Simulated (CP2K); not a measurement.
# Inner-shell spectrum of ethyl formate, part 2 of 3

Aim: the absorption lines of gas-phase ethyl formate (C K edge), atom by atom, and how they depend on functional, basis and the core-level correction.

CP2K 2026.2; core excitations of ethyl formate by linear-response TDDFT with core-valence separation.

So far. Step 2 (Geometry): The optimisation converged. Bond lengths (Å): C1–C2 1.514, C2–O3 1.466, O3–C4 1.351, C4–O5 1.215, C–H 1.098 to 1.106.

**4. GW2X correction, C K edge**

Level of this step: core excitations by linear-response TDDFT with core-valence separation, all-electron GAPW, PBEh(45%), GW2X correction of the core level (CP2K).

Changed: GW2X switched on. The orbitals of the earlier run with this functional and basis are copied in, so most of the SCF is skipped.

The input, run.inp:

```
&GLOBAL
  PROJECT mol
  RUN_TYPE ENERGY
  PRINT_LEVEL LOW
  PREFERRED_DIAG_LIBRARY SCALAPACK
&END GLOBAL
&FORCE_EVAL
  &DFT
    BASIS_SET_FILE_NAME EMSL_BASIS_SETS
    POTENTIAL_FILE_NAME POTENTIAL
    AUTO_BASIS RI_XAS MEDIUM
    CHARGE 0
    &MGRID
      CUTOFF 300
      REL_CUTOFF 50
      NGRIDS 5
    &END MGRID
    &QS
      METHOD GAPW
    &END QS
    &POISSON
      PERIODIC NONE
      PSOLVER WAVELET
    &END POISSON
    &SCF
      SCF_GUESS RESTART
      EPS_SCF 1.0E-07
      MAX_SCF 60
    &END SCF
    &XC
      &XC_FUNCTIONAL
        &HYB_GGA_XC_PBEH
          _BETA 0.45
        &END HYB_GGA_XC_PBEH
      &END XC_FUNCTIONAL
      &HF
        FRACTION 0.45
        &MEMORY
          MAX_MEMORY 3600
        &END MEMORY
      &END HF
    &END XC
    &XAS_TDP
      &DONOR_STATES
        DEFINE_EXCITED BY_INDEX
        ATOM_LIST 1 2 4
        STATE_TYPES 1s 1s 1s
        N_SEARCH 5
        LOCALIZE
      &END DONOR_STATES
      TAMM_DANCOFF T
      N_EXCITED 30
      GRID C 150 200
      &KERNEL
        RI_REGION 3
        &XC_FUNCTIONAL
          &HYB_GGA_XC_PBEH
            _BETA 0.45
          &END HYB_GGA_XC_PBEH
        &END XC_FUNCTIONAL
        &EXACT_EXCHANGE
          FRACTION 0.45
        &END EXACT_EXCHANGE
      &END KERNEL
      &GW2X
      &END GW2X
    &END XAS_TDP
    &LOCALIZE
    &END LOCALIZE
  &END DFT
  &SUBSYS
    &CELL
      ABC 13 13 13
      PERIODIC NONE
    &END CELL
    &TOPOLOGY
      &CENTER_COORDINATES
      &END CENTER_COORDINATES
    &END TOPOLOGY
    &COORD
      C    -1.587227    0.252738    0.274342
      C    -0.232093   -0.408387    0.137765
      O     0.713992    0.608262   -0.331800
      C     1.995220    0.202322   -0.465118
      O     2.415201   -0.915602   -0.242695
      H    -2.324428   -0.488871    0.610878
      H    -1.561503    1.068255    1.008512
      H    -1.928279    0.661651   -0.685585
      H    -0.239001   -1.232578   -0.588101
      H     0.139335   -0.803439    1.092852
      H     2.608783    1.055648   -0.811050
    &END COORD
    &KIND C
      BASIS_SET aug-cc-pVDZ
      POTENTIAL ALL
    &END KIND
    &KIND O
      BASIS_SET aug-cc-pVDZ
      POTENTIAL ALL
    &END KIND
    &KIND H
      BASIS_SET aug-cc-pVDZ
      POTENTIAL ALL
    &END KIND
  &END SUBSYS
&END FORCE_EVAL
```

The run is started by

```bash
$ OMP_NUM_THREADS=2 cp2k.psmp -i run.inp -o run.out
```

Numbers of over 12 decimals in the logs are rounded to 6 here.

What it wrote:

```text
 [... SCF ...]
 Total energy:                                              -268.129394
 [...]
  # Start of calculations for donor state of type 1s for atom   2 of kind C
    The following localized MO(s) have been associated with the donor state(s)
    based on the overlap with the components of a minimal STO basis:
                                             Spin   MO index     overlap(sum)
                                                1          4          0.99235
    The next best overlap for spin 1 is 0.00000 for MO with index    1
    Mulliken population analysis retricted to the associated MO(s) yields:
                                                  Spin  MO index     charge
                                                     1         4      0.992
    - GW2X correction for donor MO with spin  1 and MO index    4:
                             iteration                convergence (eV)
                                     1                       11.392907
                                     2                        1.276033
                                     3                        0.007925
      Final GW2X shift for this donor MO (eV):   6.406820
    Calculations done:
    First singlet XAS excitation energy (eV):                291.673443
    Ionization potentials for XPS (GW2X):                    294.097507
  # Start of calculations for donor state of type 1s for atom   4 of kind C
    The following localized MO(s) have been associated with the donor state(s)
    based on the overlap with the components of a minimal STO basis:
                                             Spin   MO index     overlap(sum)
                                                1          3          1.00042
    The next best overlap for spin 1 is 0.00000 for MO with index    1
    Mulliken population analysis retricted to the associated MO(s) yields:
                                                  Spin  MO index     charge
                                                     1         3      1.001
    - GW2X correction for donor MO with spin  1 and MO index    3:
                             iteration                convergence (eV)
                                     1                       10.926331
[...]
Final GW2X shift for this donor MO (eV):   7.076142
    Calculations done:
    First singlet XAS excitation energy (eV):                290.362450
    Ionization potentials for XPS (GW2X):                    296.818076
  # Computing the RI 3-center Exchange integrals for batch    2(/   2) of 1 atoms of kind: C
  # Start of calculations for donor state of type 1s for atom   1 of kind C
    The following localized MO(s) have been associated with the donor state(s)
    based on the overlap with the components of a minimal STO basis:
                                             Spin   MO index     overlap(sum)
                                                1          5          0.99085
    The next best overlap for spin 1 is 0.00000 for MO with index    1
    Mulliken population analysis retricted to the associated MO(s) yields:
                                                  Spin  MO index     charge
                                                     1         5      0.991
    - GW2X correction for donor MO with spin  1 and MO index    5:
                             iteration                convergence (eV)
[...]
2                        1.272317
                                     3                        0.007960
      Final GW2X shift for this donor MO (eV):   6.515642
    Calculations done:
    First singlet XAS excitation energy (eV):                290.328012
    Ionization potentials for XPS (GW2X):                    292.526971
  !===========================================================================!
  !     End of TDDFPT driven X-rays absorption spectroscopy calculations      !
  !===========================================================================!
 ENERGY| Total FORCE_EVAL ( QS ) energy [hartree]           -266.848325
```

Wall time 28 s (2 threads of Arm Neoverse V1, shared host); peak memory 1.7 GiB.

The closing ENERGY line (-266.848 Ha) differs from the SCF total energy (-268.129 Ha); it is printed after the GW2X step and isn't used here.

Against PBEh(45%) in aug-cc-pVDZ, the leading lines move by +6.52 eV (C1, to 291.10), +6.40 eV (C2, to 291.67) and +7.07 eV (C4, to 290.36).

```csv
atom,GW2X shift (eV),core ionisation energy (eV),leading line (eV),term value (eV)
C1,6.52,292.53,291.10,1.43
C2,6.41,294.10,291.67,2.43
C4,7.08,296.82,290.36,6.46
```

**5. Another functional, C K edge**

Changed: functional from PBEh(45%) to PBE0.

The input, run.inp:

```
&GLOBAL
  PROJECT mol
  RUN_TYPE ENERGY
  PRINT_LEVEL LOW
  PREFERRED_DIAG_LIBRARY SCALAPACK
&END GLOBAL
&FORCE_EVAL
  &DFT
    BASIS_SET_FILE_NAME EMSL_BASIS_SETS
    POTENTIAL_FILE_NAME POTENTIAL
    AUTO_BASIS RI_XAS MEDIUM
    CHARGE 0
    &MGRID
      CUTOFF 300
      REL_CUTOFF 50
      NGRIDS 5
    &END MGRID
    &QS
      METHOD GAPW
    &END QS
    &POISSON
      PERIODIC NONE
      PSOLVER WAVELET
    &END POISSON
    &SCF
      SCF_GUESS ATOMIC
      EPS_SCF 1.0E-07
      MAX_SCF 60
    &END SCF
    &XC
      &XC_FUNCTIONAL
        &HYB_GGA_XC_PBEH
        &END HYB_GGA_XC_PBEH
      &END XC_FUNCTIONAL
      &HF
        FRACTION 0.25
        &MEMORY
          MAX_MEMORY 3600
        &END MEMORY
      &END HF
    &END XC
    &XAS_TDP
      &DONOR_STATES
        DEFINE_EXCITED BY_INDEX
        ATOM_LIST 1 2 4
        STATE_TYPES 1s 1s 1s
        N_SEARCH 5
        LOCALIZE
      &END DONOR_STATES
      TAMM_DANCOFF T
      N_EXCITED 30
      GRID C 150 200
      &KERNEL
        RI_REGION 3
        &XC_FUNCTIONAL
          &HYB_GGA_XC_PBEH
          &END HYB_GGA_XC_PBEH
        &END XC_FUNCTIONAL
        &EXACT_EXCHANGE
          FRACTION 0.25
        &END EXACT_EXCHANGE
      &END KERNEL
    &END XAS_TDP
    &LOCALIZE
    &END LOCALIZE
  &END DFT
  &SUBSYS
    &CELL
      ABC 13 13 13
      PERIODIC NONE
    &END CELL
    &TOPOLOGY
      &CENTER_COORDINATES
      &END CENTER_COORDINATES
    &END TOPOLOGY
    &COORD
      C    -1.587227    0.252738    0.274342
      C    -0.232093   -0.408387    0.137765
      O     0.713992    0.608262   -0.331800
      C     1.995220    0.202322   -0.465118
      O     2.415201   -0.915602   -0.242695
      H    -2.324428   -0.488871    0.610878
      H    -1.561503    1.068255    1.008512
      H    -1.928279    0.661651   -0.685585
      H    -0.239001   -1.232578   -0.588101
      H     0.139335   -0.803439    1.092852
      H     2.608783    1.055648   -0.811050
    &END COORD
    &KIND C
      BASIS_SET aug-cc-pVDZ
      POTENTIAL ALL
    &END KIND
    &KIND O
      BASIS_SET aug-cc-pVDZ
      POTENTIAL ALL
    &END KIND
    &KIND H
      BASIS_SET aug-cc-pVDZ
      POTENTIAL ALL
    &END KIND
  &END SUBSYS
&END FORCE_EVAL
```

What it wrote:

```text
 [... SCF ...]
 Total energy:                                              -268.115178
 [...]
  # Start of calculations for donor state of type 1s for atom   2 of kind C
    The following localized MO(s) have been associated with the donor state(s)
    based on the overlap with the components of a minimal STO basis:
                                             Spin   MO index     overlap(sum)
                                                1          4          0.99085
[...]
Mulliken population analysis retricted to the associated MO(s) yields:
                                                  Spin  MO index     charge
                                                     1         5      0.989
    Calculations done:
    First singlet XAS excitation energy (eV):                277.359045
  !===========================================================================!
  !     End of TDDFPT driven X-rays absorption spectroscopy calculations      !
  !===========================================================================!
 ENERGY| Total FORCE_EVAL ( QS ) energy [hartree]           -268.115178
```

The job ended after 70 s (2 threads; peak memory 1.7 GiB).

Against PBEh(45%) in aug-cc-pVDZ, the leading line moves by -4.96 eV, to 278.33 eV; the strength of C4's goes from 0.0744 to 0.0612. For C1 and C2 the rule picks another line of the list in the two runs, so no shift is given. The next line of C4 over the strength cut lies 2.76 eV higher, against 4.45.

**6. Another basis, C K edge**

Changed: basis from aug-cc-pVDZ to 6-311G**.

The input, run.inp:

```
&GLOBAL
  PROJECT mol
  RUN_TYPE ENERGY
  PRINT_LEVEL LOW
  PREFERRED_DIAG_LIBRARY SCALAPACK
&END GLOBAL
&FORCE_EVAL
  &DFT
    BASIS_SET_FILE_NAME EMSL_BASIS_SETS
    POTENTIAL_FILE_NAME POTENTIAL
    AUTO_BASIS RI_XAS MEDIUM
    CHARGE 0
    &MGRID
      CUTOFF 300
      REL_CUTOFF 50
      NGRIDS 5
    &END MGRID
    &QS
      METHOD GAPW
    &END QS
    &POISSON
      PERIODIC NONE
      PSOLVER WAVELET
    &END POISSON
    &SCF
      SCF_GUESS ATOMIC
      EPS_SCF 1.0E-07
      MAX_SCF 60
    &END SCF
    &XC
      &XC_FUNCTIONAL
        &HYB_GGA_XC_PBEH
          _BETA 0.45
        &END HYB_GGA_XC_PBEH
      &END XC_FUNCTIONAL
      &HF
        FRACTION 0.45
        &MEMORY
          MAX_MEMORY 3600
        &END MEMORY
      &END HF
    &END XC
    &XAS_TDP
      &DONOR_STATES
        DEFINE_EXCITED BY_INDEX
        ATOM_LIST 1 2 4
        STATE_TYPES 1s 1s 1s
        N_SEARCH 5
        LOCALIZE
      &END DONOR_STATES
      TAMM_DANCOFF T
      N_EXCITED 30
      GRID C 150 200
      &KERNEL
        RI_REGION 3
        &XC_FUNCTIONAL
          &HYB_GGA_XC_PBEH
            _BETA 0.45
          &END HYB_GGA_XC_PBEH
        &END XC_FUNCTIONAL
        &EXACT_EXCHANGE
          FRACTION 0.45
        &END EXACT_EXCHANGE
      &END KERNEL
    &END XAS_TDP
    &LOCALIZE
    &END LOCALIZE
  &END DFT
  &SUBSYS
    &CELL
      ABC 13 13 13
      PERIODIC NONE
    &END CELL
    &TOPOLOGY
      &CENTER_COORDINATES
      &END CENTER_COORDINATES
    &END TOPOLOGY
    &COORD
      C    -1.587227    0.252738    0.274342
      C    -0.232093   -0.408387    0.137765
      O     0.713992    0.608262   -0.331800
      C     1.995220    0.202322   -0.465118
      O     2.415201   -0.915602   -0.242695
      H    -2.324428   -0.488871    0.610878
      H    -1.561503    1.068255    1.008512
      H    -1.928279    0.661651   -0.685585
      H    -0.239001   -1.232578   -0.588101
      H     0.139335   -0.803439    1.092852
      H     2.608783    1.055648   -0.811050
    &END COORD
    &KIND C
      BASIS_SET 6-311G**
      POTENTIAL ALL
    &END KIND
    &KIND O
      BASIS_SET 6-311G**
      POTENTIAL ALL
    &END KIND
    &KIND H
      BASIS_SET 6-311G**
      POTENTIAL ALL
    &END KIND
  &END SUBSYS
&END FORCE_EVAL
```

What it wrote:

```text
 [... SCF ...]
 Total energy:                                              -268.160005
 [...]
  # Start of calculations for donor state of type 1s for atom   2 of kind C
    The following localized MO(s) have been associated with the donor state(s)
    based on the overlap with the components of a minimal STO basis:
                                             Spin   MO index     overlap(sum)
                                                1          4          0.99953
[...]
Mulliken population analysis retricted to the associated MO(s) yields:
                                                  Spin  MO index     charge
                                                     1         5      1.000
    Calculations done:
    First singlet XAS excitation energy (eV):                284.234866
  !===========================================================================!
  !     End of TDDFPT driven X-rays absorption spectroscopy calculations      !
  !===========================================================================!
 ENERGY| Total FORCE_EVAL ( QS ) energy [hartree]           -268.160005
```

Wall time 48 s (2 threads); peak memory 1.3 GiB.

Against PBEh(45%) in aug-cc-pVDZ, the leading lines move by +0.30 eV (C1, to 284.88), -0.15 eV (C2, to 285.12) and -0.24 eV (C4, to 283.05); the strength of C1's goes from 0.0207 to 0.0361.

```csv
atom,energy (eV),states,"strength, one atom"
C1 (bonded to C and 3 H),284.24,1,0.0119
,284.88,1,0.0361
,284.94,1,0.0253
,285.03,1,0.0152
"C2 (bonded to C, O and 2 H)",285.12,1,0.0652
,285.73,1,0.0048
,286.07,1,0.0140
,286.69,1,0.0380
C4 (bonded to 2 O and H),283.05,1,0.0767
,288.09,1,0.0271
,289.34,1,0.0111
,289.90,1,0.0177
```

[end of part 2 of 3]

[Banner, clock and machine lines of the logs are left out without a mark of their own.]

[Logs are printed without paths, hosts, clocks, repeated set-up lines and the standing remarks that a program may print on its own settings, such as how far it seeks lower states.]

[Hosts, paths, dates, database ids (printed as entryN), source tags and the programs' standing remarks are cut or masked in the printed files.]
